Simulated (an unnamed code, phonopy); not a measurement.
## AgSb2 (hypothetical): zero-point energy against volume, fitted and tested on a withheld row

System: AgSb2 (hypothetical), 2 Sb and 1 Ag in the cell, space group Fm-3m. From the study “AgSb2 (hypothetical, Fm-3m): a volume series of phonon spectra”.

Method: DFT PBE, scalar-relativistic, plane waves, PAW (unnamed code). Settings shared by all rows: cutoff 420 eV. The q-mesh is coarse, and the expansion can converge slowly with it.

Computed values, one withheld:

```csv
volume (Å³/atom),zero-point energy (meV/atom)
26.362,?
26.77,14.495
27.178,13.949
27.585,13.409
27.993,12.875
28.537,12.166
```

**Question.** Choose a law, fit it, and give the withheld zero-point energy (volume = 26.362 Å³/atom).

**Law.** The zero-point energy is half the sum of ħω, so with a mean Grüneisen parameter its logarithm is a straight line in u = ln(V/27.585). In symbols, ln E_zp = c0 + c1 u, with zero-point energy in meV/atom.

**Fit.** Least squares on 5 rows: the means are 7.5140e-4 for u and 2.5918 for ln E_zp; the sums about the means are Sxx = 0.00248425 and Sxy = -0.00680533. So c1 = Sxy/Sxx = -2.73938 and c0 = 2.5918 − c1 × 7.5140e-4 = 2.59386.

```csv
volume (Å³/atom),u,ln E_zp,computed,fit,computed − fit
26.77,-0.02999,2.6738,14.495,14.5271,-0.0321
27.178,-0.014864,2.6354,13.949,13.9374,0.0116
27.585,0,2.5959,13.409,13.3813,0.0277
27.993,0.014682,2.5553,12.875,12.8538,0.0212
28.537,0.033929,2.4986,12.166,12.1937,-0.0277
```

The slope gives a mean γ = −c1 = 2.74, weighted by frequency.

**Prediction.** At volume = 26.362 Å³/atom, u = -0.045349, the fit gives ln E_zp = 2.7181, so the law predicts 15.1513 meV/atom. The computed value is 15.050 meV/atom, 0.1013 below the prediction (0.7 % of it). The row lies beyond the fitted rows, so this is an extrapolation.

Wall times in the study that this comes from, which may hold more runs than are used here (unnamed code, PBE, AgSb2, 3 atoms, cutoff 420 eV), all on 4 threads of Arm Neoverse V2, shared host:

| run | k-mesh | q-mesh | runs | wall time |
| --- | --- | --- | --- | --- |
| SCF | 6×6×6 | – | 1 | 1.1 s |
| cell relaxation | 12×12×12 | – | 2 | 5.4 to 11 s each |
| DFPT phonons | 12×12×12 | 2×2×2 | 6 | 2.4 to 2.5 min each |
| SCF | 12×12×12 | – | 5 | 2 to 2.5 s each |

[Logs are printed without paths, hosts, clocks, repeated set-up lines and the standing remarks that a program may print on its own settings, such as how far it seeks lower states.]

[Hosts, paths, dates, database ids (printed as entryN), source tags and the programs' standing remarks are cut or masked in the printed files.]

[A step with changed settings may run another functional than the one named; its input shows which.]
